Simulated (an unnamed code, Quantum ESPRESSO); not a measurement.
# CsSrF3 (Pm-3m): modes at Γ and the response to a field

Wanted: the vibrations of CsSrF3 (Pm-3m) at Γ, by two programs.

Program: Quantum ESPRESSO 7.5. Level of theory: DFT PBEsol, scalar-relativistic, plane waves, PseudoDojo norm-conserving pseudopotentials. Results are calculated unless marked as measured.

### Step 1. The starting structure

It takes space group Pm-3m (No. 221, cubic). Conventional cell: a = 4.763 Å, b = 4.763 Å, c = 4.763 Å, α = 90.00°, β = 90.00°, γ = 90.00°. Cs has 12 F at 3.37 Å nearest. Nearest to Sr lie 6 F at 2.38 Å. Nearest to F lie 2 Sr at 2.38 Å and 4 Cs at 3.37 Å. Farther neighbours and most contacts between anions are not listed.

### Step 2. A first look

A cheap run with smearing and empty bands tells whether the crystal has a gap, which decides between fixed occupations and smearing later on.

Contents of probe.in:

```
&CONTROL
  calculation = 'scf'
  prefix      = 'x'
  outdir      = './tmp'
  pseudo_dir  = './pseudo'
  tprnfor     = .true.
  tstress     = .true.
  verbosity   = 'high'
/
&SYSTEM
  ibrav       = 0
  nat         = 5
  ntyp        = 3
  ecutwfc     = 72.0
  occupations = 'smearing'
  smearing    = 'gaussian'
  degauss     = 0.01
/
&ELECTRONS
  conv_thr         = 1.0d-07
  mixing_beta      = 0.7
  electron_maxstep = 100
/
ATOMIC_SPECIES
 Cs    132.9055  Cs.upf
 Sr     87.6200  Sr.upf
 F      18.9984  F.upf
CELL_PARAMETERS angstrom
     4.763247010    0.000000000    0.000000000
     0.000000000    4.763247010    0.000000000
     0.000000000    0.000000000    4.763247010
ATOMIC_POSITIONS crystal
 Cs     0.000000000   0.000000000   0.000000000
 Sr     0.500000000   0.500000000   0.500000000
 F      0.000000000   0.500000000   0.500000000
 F      0.500000000   0.000000000   0.500000000
 F      0.500000000   0.500000000   0.000000000
K_POINTS automatic
 4 4 4 0 0 0
```

Command:

```sh
> OMP_NUM_THREADS=1 mpirun -n 4 pw.x -nk 4 -in probe.in > probe.out
```

Log:

```text
[banners, grids, parts of the stress and lines that vanish by symmetry left out]
Program PWSCF v.7.5
     Message from routine setup:
     using ibrav=0 with symmetry is DISCOURAGED, use correct ibrav instead
[...]
kinetic-energy cutoff     =      72.0000  Ry
     charge density cutoff     =     288.0000  Ry
     scf convergence threshold =      1.0E-07
[...]
Exchange-correlation= PBESOL
                           (   1   4  10   8   0   0   0)
[...]
48 Sym. Ops., with inversion, found
[...]
(     0          1          0      )
                  (     0          0          1      )
[...]
(  0.0000000  1.0000000  0.0000000 )
                  (  0.0000000  0.0000000  1.0000000 )
[...]
(     0         -1          0      )
                  (     0          0          1      )
[...]
( -1.0000000  0.0000000  0.0000000 )
                  (  0.0000000  1.0000000  0.0000000 )
[...]
number of k points=    10  Gaussian smearing, width (Ry)=  0.0100
[...]
End of self-consistent calculation
[...]
the Fermi energy is     3.1626 ev
!    total energy              =    -263.23705861 Ry
[...]
convergence has been achieved in   8 iterations
[...]
atom    1 type  1   force =     0.00000000    0.00000000    0.00000000
     atom    2 type  2   force =     0.00000000    0.00000000    0.00000000
     atom    3 type  3   force =     0.00000000    0.00000000    0.00000000
     atom    4 type  3   force =     0.00000000    0.00000000    0.00000000
     atom    5 type  3   force =     0.00000000    0.00000000    0.00000000
[...]
Total force =     0.000000     Total SCF correction =     0.000000
[...]
total   stress  (Ry/bohr**3)                   (kbar)     P=      -15.00
[...]
XML data file, charge density, pseudopotentials, collected wavefunctions

   JOB DONE.
```

The job ended after 9.3 s (4 MPI ranks of Arm Neoverse V2, shared host).

This step gave:

| Property | Result |
| --- | --- |
| volume per atom | 21.61 Å³ |
| pressure | -1.5 GPa |
| gap on the k-mesh | 6.265 eV |

A gap of 6.3 eV opens on this mesh, so the crystal is taken as an insulator; the start stands at -1.5 GPa.

### Step 3. Relaxing the cell and atoms

The harmonic expansion starts where the forces on the atoms vanish, and stress shifts the frequencies, so cell and atoms are relaxed with tight thresholds.

Contents of relax.in:

```
&CONTROL
  calculation   = 'vc-relax'
  prefix        = 'x'
  outdir        = './tmp'
  pseudo_dir    = './pseudo'
  tprnfor       = .true.
  tstress       = .true.
  forc_conv_thr = 2.0d-05
  etot_conv_thr = 1.0d-07
  nstep         = 40
/
&SYSTEM
  ibrav       = 0
  nat         = 5
  ntyp        = 3
  ecutwfc     = 72.0
  occupations = 'fixed'
  nbnd        = 22
/
&ELECTRONS
  conv_thr         = 1.0d-11
  mixing_beta      = 0.7
  electron_maxstep = 100
/
&IONS
/
&CELL
  press_conv_thr = 0.1
/
ATOMIC_SPECIES
 Cs    132.9055  Cs.upf
 Sr     87.6200  Sr.upf
 F      18.9984  F.upf
CELL_PARAMETERS angstrom
     4.763247010    0.000000000    0.000000000
     0.000000000    4.763247010    0.000000000
     0.000000000    0.000000000    4.763247010
ATOMIC_POSITIONS crystal
 Cs     0.000000000   0.000000000   0.000000000
 Sr     0.500000000   0.500000000   0.500000000
 F      0.000000000   0.500000000   0.500000000
 F      0.500000000   0.000000000   0.500000000
 F      0.500000000   0.500000000   0.000000000
K_POINTS automatic
 4 4 4 0 0 0
```

Command:

```sh
> OMP_NUM_THREADS=1 mpirun -n 4 pw.x -nk 4 -in relax.in > relax.out
```

Log:

```text
[banners, grids, parts of the stress and lines that vanish by symmetry left out]
[banner, memory and clock lines left out]
Program PWSCF v.7.5

[...]
kinetic-energy cutoff     =      72.0000  Ry
     charge density cutoff     =     288.0000  Ry
     scf convergence threshold =      1.0E-11
[...]
energy convergence thresh.=      1.0E-07
     force convergence thresh. =      2.0E-05
     press convergence thresh. =      1.0E-01
     Exchange-correlation= PBESOL
                           (   1   4  10   8   0   0   0)
[...]
48 Sym. Ops., with inversion, found
[...]
number of k points=    10
[...]
End of self-consistent calculation
[...]
highest occupied, lowest unoccupied level (ev):     2.0898    8.3549
!    total energy              =    -263.23705862 Ry
[...]
convergence has been achieved in  11 iterations
[...]
atom    1 type  1   force =     0.00000000    0.00000000    0.00000000
     atom    2 type  2   force =     0.00000000    0.00000000    0.00000000
     atom    3 type  3   force =     0.00000000    0.00000000    0.00000000
     atom    4 type  3   force =     0.00000000    0.00000000    0.00000000
     atom    5 type  3   force =     0.00000000    0.00000000    0.00000000
     Total force =     0.000000     Total SCF correction =     0.000000
[...]
total   stress  (Ry/bohr**3)                   (kbar)     P=      -14.92
[...]
number of bfgs steps    =   0
[...]
CELL_PARAMETERS (angstrom)
[...]
ATOMIC_POSITIONS (crystal)
Cs               0.0000000000        0.0000000000        0.0000000000
Sr               0.5000000000        0.5000000000        0.5000000000
F                0.0000000000        0.5000000000        0.5000000000
F                0.5000000000        0.0000000000        0.5000000000
[...]
New effective cutoffs (rho, wfc):  288.94   72.33
[...]
End of self-consistent calculation
[...]
highest occupied, lowest unoccupied level (ev):     2.1585    8.4503
!    total energy              =    -263.23755164 Ry
[...]
convergence has been achieved in   7 iterations
[...]
atom    1 type  1   force =     0.00000000    0.00000000    0.00000000
     atom    2 type  2   force =     0.00000000    0.00000000    0.00000000
     atom    3 type  3   force =     0.00000000    0.00000000    0.00000000
     atom    4 type  3   force =     0.00000000    0.00000000    0.00000000
     atom    5 type  3   force =     0.00000000    0.00000000    0.00000000
     Total force =     0.000000     Total SCF correction =     0.000000
[...]
total   stress  (Ry/bohr**3)                   (kbar)     P=      -11.28
[...]
number of bfgs steps    =   1
[...]
CELL_PARAMETERS (angstrom)
[...]
ATOMIC_POSITIONS (crystal)
[...]
New effective cutoffs (rho, wfc):  291.16   72.88
[...]
End of self-consistent calculation
[...]
highest occupied, lowest unoccupied level (ev):     2.2640    8.5957
!    total energy              =    -263.23802750 Ry
[...]
convergence has been achieved in   8 iterations
[...]
atom    1 type  1   force =     0.00000000    0.00000000    0.00000000
     atom    2 type  2   force =     0.00000000    0.00000000    0.00000000
     atom    3 type  3   force =     0.00000000    0.00000000    0.00000000
     atom    4 type  3   force =     0.00000000    0.00000000    0.00000000
[...]
Total force =     0.000000     Total SCF correction =     0.000000
[...]
total   stress  (Ry/bohr**3)                   (kbar)     P=       -5.65
[...]
number of bfgs steps    =   2
[...]
CELL_PARAMETERS (angstrom)
[...]
ATOMIC_POSITIONS (crystal)
[...]
New effective cutoffs (rho, wfc):  293.37   73.44
[...]
End of self-consistent calculation
[...]
highest occupied, lowest unoccupied level (ev):     2.3714    8.7420
!    total energy              =    -263.23817999 Ry
[...]
convergence has been achieved in   8 iterations
[...]
Total force =     0.000000     Total SCF correction =     0.000000
[...]
total   stress  (Ry/bohr**3)                   (kbar)     P=        0.15
[...]
number of bfgs steps    =   3
[...]
CELL_PARAMETERS (angstrom)
[...]
ATOMIC_POSITIONS (crystal)
[...]
New effective cutoffs (rho, wfc):  293.32   73.42
[...]
End of self-consistent calculation
[...]
highest occupied, lowest unoccupied level (ev):     2.3686    8.7382
!    total energy              =    -263.23818009 Ry
[...]
convergence has been achieved in   6 iterations
[...]
Total force =     0.000000     Total SCF correction =     0.000000
[...]
total   stress  (Ry/bohr**3)                   (kbar)     P=       -0.00
[...]
number of bfgs steps    =   4
[...]
small trust_radius: resetting bfgs history
[...]
CELL_PARAMETERS (angstrom)
[...]
ATOMIC_POSITIONS (crystal)
[...]
New effective cutoffs (rho, wfc):  293.32   73.42
[...]
End of self-consistent calculation
[...]
highest occupied, lowest unoccupied level (ev):     2.3686    8.7382
!    total energy              =    -263.23818010 Ry
[...]
convergence has been achieved in   1 iterations
[...]
atom    3 type  3   force =     0.00000000    0.00000000    0.00000000
     atom    4 type  3   force =     0.00000000    0.00000000    0.00000000
     atom    5 type  3   force =     0.00000000    0.00000000    0.00000000
     Total force =     0.000000     Total SCF correction =     0.000000
[...]
total   stress  (Ry/bohr**3)                   (kbar)     P=       -0.00
[...]
bfgs converged in   6 scf cycles and   5 bfgs steps
[...]
End of BFGS Geometry Optimization
     Final enthalpy           =    -263.2381800950 Ry
     File ./tmp/x.bfgs deleted, as requested
[...]
CELL_PARAMETERS (angstrom)
[...]
ATOMIC_POSITIONS (crystal)
[...]
F                0.5000000000        0.0000000000        0.5000000000
F                0.5000000000        0.5000000000        0.0000000000
[...]
Final scf calculation at the relaxed structure.
[...]
kinetic-energy cutoff     =      72.0000  Ry
     charge density cutoff     =     288.0000  Ry
     scf convergence threshold =      1.0E-13
[...]
press convergence thresh. =      1.0E-01
     Exchange-correlation= PBESOL
                           (   1   4  10   8   0   0   0)
[...]
48 Sym. Ops., with inversion, found
[...]
number of k points=    10
[...]
c_bands:  1 eigenvalues not converged
     c_bands:  1 eigenvalues not converged
[...]
End of self-consistent calculation
[...]
highest occupied, lowest unoccupied level (ev):     2.3687    8.7381
!    total energy              =    -263.23734476 Ry
[...]
convergence has been achieved in  13 iterations
[...]
atom    1 type  1   force =     0.00000000    0.00000000    0.00000000
     atom    2 type  2   force =     0.00000000    0.00000000    0.00000000
     atom    3 type  3   force =     0.00000000    0.00000000    0.00000000
     atom    4 type  3   force =     0.00000000    0.00000000    0.00000000
     atom    5 type  3   force =     0.00000000    0.00000000    0.00000000
     Total force =     0.000000     Total SCF correction =     0.000000
[...]
total   stress  (Ry/bohr**3)                   (kbar)     P=       -2.11
[...]
XML data file, charge density, pseudopotentials, collected wavefunctions
```

The job ended after 56 s (4 MPI ranks; 3.7 min of CPU time).

Relaxation path:

| step | energy less that of the first step (eV) | largest force (eV/Å) | pressure (GPa) | volume (Å³) |
| --- | --- | --- | --- | --- |
| 1 | 0.0000 | 0.0000 | -1.49 | 108.07 |
| 2 | -0.0067 | 0.0000 | -1.13 | 107.25 |
| 3 | -0.0132 | 0.0000 | -0.57 | 106.03 |
| 4 | -0.0153 | 0.0000 | 0.01 | 104.83 |
| 5 | -0.0153 | 0.0000 | 0.00 | 104.86 |
| 6 | -0.0153 | 0.0000 | 0.00 | 104.86 |
| 7 | -0.0039 | 0.0000 | -0.21 | 104.86 |

| conventional cell, symmetrised | before | after | change |
| --- | --- | --- | --- |
| a (Å) | 4.763 | 4.716 | -1.0 % |
| b (Å) | 4.763 | 4.716 | -1.0 % |
| c (Å) | 4.763 | 4.716 | -1.0 % |
| volume (Å³/atom) | 21.61 | 20.97 | -3.0 % |

The last row of the table of steps is pw.x's closing run on a basis chosen anew for the final cell, so its energy can jump.

This step gave:

```
volume per atom   : 20.97 Å³
pressure          : -0.211 GPa
gap on the k-mesh : 6.369 eV
```

The volume changes by -3.0 % from the cell with which this run began.

### Step 4. Self-consistent run for the response

The response is built on this ground state, so it is converged far tighter than an energy would need. With a gap, occupations are fixed, which also allows the response to an electric field.

Contents of scf.in:

```
&CONTROL
  calculation = 'scf'
  prefix      = 'x'
  outdir      = './tmp'
  pseudo_dir  = './pseudo'
  tprnfor     = .true.
  tstress     = .true.
/
&SYSTEM
  ibrav       = 0
  nat         = 5
  ntyp        = 3
  ecutwfc     = 72.0
  occupations = 'fixed'
  nbnd        = 22
/
&ELECTRONS
  conv_thr         = 1.0d-12
  mixing_beta      = 0.7
  electron_maxstep = 100
/
ATOMIC_SPECIES
 Cs    132.9055  Cs.upf
 Sr     87.6200  Sr.upf
 F      18.9984  F.upf
CELL_PARAMETERS angstrom
     4.715621469    0.000000000    0.000000000
     0.000000000    4.715621469    0.000000000
     0.000000000    0.000000000    4.715621469
ATOMIC_POSITIONS crystal
 Cs     0.000000000   0.000000000   0.000000000
 Sr     0.500000000   0.500000000   0.500000000
 F      0.000000000   0.500000000   0.500000000
 F      0.500000000   0.000000000   0.500000000
 F      0.500000000   0.500000000   0.000000000
K_POINTS automatic
 4 4 4 0 0 0
```

Command:

```sh
> OMP_NUM_THREADS=1 mpirun -n 4 pw.x -nk 4 -in scf.in > scf.out
```

Log:

```text
[banners, grids, parts of the stress and lines that vanish by symmetry left out]
[banner, memory and clock lines left out]
Program PWSCF v.7.5

[...]
kinetic-energy cutoff     =      72.0000  Ry
     charge density cutoff     =     288.0000  Ry
     scf convergence threshold =      1.0E-12
[...]
Exchange-correlation= PBESOL
                           (   1   4  10   8   0   0   0)
[...]
48 Sym. Ops., with inversion, found
[...]
number of k points=    10
[...]
End of self-consistent calculation
[...]
highest occupied, lowest unoccupied level (ev):     2.3687    8.7381
!    total energy              =    -263.23734476 Ry
[...]
convergence has been achieved in  12 iterations
[...]
atom    1 type  1   force =     0.00000000    0.00000000    0.00000000
     atom    2 type  2   force =     0.00000000    0.00000000    0.00000000
     atom    3 type  3   force =     0.00000000    0.00000000    0.00000000
     atom    4 type  3   force =     0.00000000    0.00000000    0.00000000
     atom    5 type  3   force =     0.00000000    0.00000000    0.00000000
     Total force =     0.000000     Total SCF correction =     0.000000
[...]
total   stress  (Ry/bohr**3)                   (kbar)     P=       -2.11
[...]
XML data file, charge density, pseudopotentials, collected wavefunctions
```

Wall time 12 s (4 MPI ranks); 49 s of CPU time.

The cell stands at -0.21 GPa, close enough for stiff modes, while soft ones can move.

(Continued in part 2 of 3.)

[Host names and launcher messages were left out of these logs when they were recorded.]

[Logs are printed without paths, hosts, clocks, repeated set-up lines and the standing remarks that a program may print on its own settings, such as how far it seeks lower states.]

[Hosts, paths, dates, database ids (printed as entryN), source tags and the programs' standing remarks are cut or masked in the printed files.]
